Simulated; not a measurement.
**In2S3 (alpha (ferroelectric) quintuple layer): a many-body input that goes wrong, and its mend**

What is wrong with this input for In2S3 (alpha (ferroelectric) quintuple layer)?

Main program and level: unnamed code; G0W0 on PBE, plane waves, PAW.

### 1. The starting structure

The cell holds 5 atoms: 3 S and 2 In. Cell: a = 3.928 Å, b = 3.928 Å, c = 36.000 Å, α = 90.0°, β = 90.0°, γ = 120.0°. Vacuum lies along c.

The structure was relaxed with PBE. The runs that relaxed it are not among those shown. The default PAW set here is soft_2. Its files were made with PBE. The Coulomb interaction is cut off across the vacuum.

### 2. First try

The input, input.yaml:

```yaml
crystal:
  lattice:
    - [3.9280832381, 0.0, 0.0]
    - [-1.9640416191, 3.4018198724, 0.0]
    - [0.0, 0.0, 36.0]
  atoms:
    - { symbol: S, position: [0.0, 0.0, 0.5887208904] }
    - { symbol: In, position: [0.3333333333, 0.6666666667, 0.5569093653] }
    - { symbol: S, position: [0.3333333333, 0.6666666667, 0.489955579] }
    - { symbol: In, position: [0.6666666667, 0.3333333333, 0.4447571059] }
    - { symbol: S, position: [0.0, 0.0, 0.4112791096] }
  periodic: [true, true, false]
kpoints:
  mp_grid: { grid: [3, 3, 1] }
hamiltonian:
  xc: pbe
scf:
  occupations: { method: fixed }
gw:
  n_empty_bands: 507
  ecut_chi: 60
  qp_bands: [v2, c2]
  qp_kpoints: band_edges
  screening: { model: contour_deformation }
  static_remainder: true
```

The run is started by

```sh
$ dft run input.yaml --threads 8 --pin off --max-ram 17510MiB --backend cpu --events-out ev --progress --plain --runs-dir out
```

Numbers of over 12 decimals in the logs are rounded to 6 here.

Log:

```text
Error: gw.static_remainder: true with hamiltonian.pseudopotentials.kind: paw|paw_fr|all_electron — the remainder's closure is formed of plane waves alone, without the terms of the atoms; leave out gw.static_remainder, or use kind: nc
```

Run time: 0.02 s. Hardware: 8 threads of Intel Xeon 6975P-C (Granite Rapids), shared host; peak memory 0.04 GiB.

**Diagnosis.**

The input was rejected at the start.

The program's message: “Error: gw.static_remainder: true with hamiltonian.pseudopotentials.kind: paw|paw_fr|all_electron — the remainder's closure is formed of plane waves alone, without the terms of the atoms; leave out gw. …”

The fault: static remainder on PAW. The remainder's closure is built from plane waves alone and lacks the terms inside the atoms.

### 3. A better input

Now the one-shot GW correction: screening in the RPA, then the self-energy of the levels asked for.

Changes to input.yaml since step 2:

```diff
@@ -19,4 +19,4 @@
 gw:
-  n_empty_bands: 507
-  ecut_chi: 60
+  n_empty_bands: 266
+  ecut_chi: 39.0
   qp_bands: [v2, c2]
@@ -24,2 +24 @@
   screening: { model: contour_deformation }
-  static_remainder: true
```

Log:

```text
[...]
Crystal: 5 atoms, lattice volume = 481.055 Å³
Basis set: ecut = 420 eV, 9529 PW (Γ)
Bands: 27, of which v1, the nominal top of the filled ones, is band 22 counted from 1 (21 counted from 0)
Symmetry: 6 space group operations
[...]
k-points: 3 of 9 (time reversal used)
[...]
SCF iter   1: F=—  HF=-13904.296226 eV  |F-HF|=—  |Δ(HF+E_count)|=         —  Δρ=1.10e-3  dr2=1.11e-2  ethr=1.77e-3  ⟨swp⟩=7.0  Hψ=412  notcnv=0  defer=9
[...]
SCF iter   8: F=-13904.296083 eV  HF=-13904.296083 eV  |F-HF|=7.10e-8  |Δ(HF+E_count)|=   5.87e-7  Δρ=2.80e-6  dr2=4.87e-8  ethr=2.27e-10  ⟨swp⟩=16.0  Hψ=515  notcnv=0
SCF 1 converged in 8 iterations: F = -13904.296083 eV  dr2 = 4.87e-8
[...]
NSCF: frozen V_eff on 3 k-points
G₀W₀ screening: q 1/3
[... further progress lines ...]
[...]
SCF converged after 8 iterations
Free energy (F): -13904.296083 eV
[...]
ik  band        ε_KS         Σx   Σc(E_QP)       V_xc       Z   E_QP_lin       E_QP  E_QP is
     0    21     -6.3504   -18.8780     2.7081   -15.9686  0.7116    -6.5532    -6.5516  root
     0    22     -6.3504   -18.8780     2.7081   -15.9686  0.7116    -6.5532    -6.5516  root
     0    23     -5.1114    -9.9749    -2.9655   -13.5395  0.7528    -4.4999    -4.5123  root
     0    24     -3.6672    -9.6978    -3.5121   -14.0030  0.7511    -2.8469    -2.8741  root
     1    21     -6.7570   -17.3457     2.6791   -14.4771  0.6932    -6.9484    -6.9465  root
     1    22     -6.3388   -18.5285     2.6676   -15.6623  0.7168    -6.5388    -6.5373  root
     1    23     -3.9995    -9.6333    -3.3564   -13.7865  0.7503    -3.1753    -3.2027  root
     1    24     -3.4365    -9.4996    -3.4247   -13.7127  0.7485    -2.6207    -2.6482  root
     2    21     -7.6108   -17.6017     2.5385   -14.8751  0.7352    -7.8032    -7.7989  root
     2    22     -6.4317   -17.6196     2.7110   -14.6942  0.7012    -6.6480    -6.6460  root
     2    23     -3.3562    -8.9053    -3.2874   -12.8715  0.7529    -2.6592    -2.6774  root
     2    24     -3.2045   -10.6505    -3.4997   -15.0974  0.7433    -2.2105    -2.2573  root
[key lines of the parts left out:]
Fermi energy:    -6.338763 eV
```

Elapsed: 15 s, on 8 threads; peak memory 2.9 GiB.

Numbers from this step:

| Item | Value |
| --- | --- |
| bands summed | 288 |
| plane waves in the screening matrix | 217 |
| q-points in the mesh | 9 |
| G0W0 gap on the mesh | 2.025 eV |
| k of the valence top | 0, 0.3333, 0 |
| k of the conduction bottom | 0, 0, 0 |
| starting gap on the mesh | 1.227 eV |
| Z at the valence top | 0.7168 |
| Z at the conduction bottom | 0.7528 |
| least direct G0W0 gap on the computed points | 2.039 eV |

The gap on the mesh goes from 1.23 eV to 2.03 eV, a correction of +0.80 eV. Between the two edge states, bare exchange in place of the xc potential would open the gap by 6.43 eV, and correlation takes back 5.63 eV.

### 4. Summary of results

```
first try  : refused after 0.02 s
better run : G0W0 gap on the mesh 2.03 eV (3×3×1 mesh, 266 empty bands, screening to 39 eV)
```

In words: The second run differs in: empty bands, screening cutoff (eV) and static remainder. Bands and cutoff are finite, so the gap is not at the basis limit. The miss can reach some tenths of an eV and take either sign; the mesh is an error of its own. Mesh or cutoff lie under what a gap needs, so these runs test behaviour and cost; their gaps are not to be quoted. The mesh in the plane is coarse for a sheet; gap and any exciton binding can still move on denser ones. The many-body steps are scalar-relativistic: spin-orbit coupling is not in them.

[Paths, hosts, dates, memory and timing lines, banners, echoed tables and standing remarks are left out of the program output.]

[Logs are printed without paths, hosts, clocks, repeated set-up lines and the standing remarks that a program may print on its own settings, such as how far it seeks lower states.]

[Runs of the session that timed out or met a known fault of the program may be left out.]

[Cells called generated may have been cut or substituted from an entry of the Crystallography Open Database or the Materials Project.]

[Hosts, paths, dates, database ids (printed as entryN), source tags and the programs' standing remarks are cut or masked in the printed files.]
